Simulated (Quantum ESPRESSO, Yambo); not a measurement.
An input for Yambo 5.3.0 (MoS2 (2H monolayer)):

```
optics
bss
bse
em1s
dipoles
rim_cut
rim_w
RandQpts= 3000000
RandGvec= 100 RL
CUTGeo= "slab z"
RandGvecW= 9 RL
Chimod= "HARTREE"
BSKmod= "SEX"
BSEmod= "resonant"
BSSmod= "d"
BSENGexx= 20 Ry
BSENGBlk= 4 Ry
% BSEQptR
 1 | 1 |
%
% BSEBands
 23 | 34 |
%
% BEnRange
 0 | 5 | eV
%
% BDmRange
 0.05 | 0.05 | eV
%
BEnSteps= 101
% BLongDir
 1 | 0 | 0 |
%
% BndsRnXs
 9 | 58 |
%
NGsBlkXs= 4 Ry
% LongDrXs
 1 | 1 | 0 |
%
% KfnQP_E
 0.927 | 1.0 | 1.0 |
%
WRbsWF
FFTGvecs= 32 Ry
```

```sh
OMP_NUM_THREADS=4 mpirun -n 2 yambo -F bse3.in -J bse3 -C bse3 > bse3.log
```

The stored states that it reads are on a 9×9×1 mesh. The cell holds 3 atoms: 1 Mo and 2 S. Its edges and angles: a = 3.185 Å, b = 3.185 Å, c = 16.000 Å, α = 90.0°, β = 90.0°, γ = 120.0°. Vacuum lies along c.

**Question.** How long will it take on 2 MPI ranks of AMD EPYC 7R43, shared host, and how much memory?

It took 2 min; on shared hardware allow 61 s to 4.1 min. Peak host memory was 1.2 GiB.

The kernel grows as the square of the matrix size, and full diagonalisation as its cube.

[Paths, hosts, dates, memory and timing lines, banners, echoed tables and standing remarks are left out of the program output.]

[Logs are printed without paths, hosts, clocks, repeated set-up lines and the standing remarks that a program may print on its own settings, such as how far it seeks lower states.]

[Runs of the session that timed out or met a known fault of the program may be left out.]

[Hosts, paths, dates, database ids (printed as entryN), source tags and the programs' standing remarks are cut or masked in the printed files.]

[This study's Quantum ESPRESSO runs used version 7.5.]
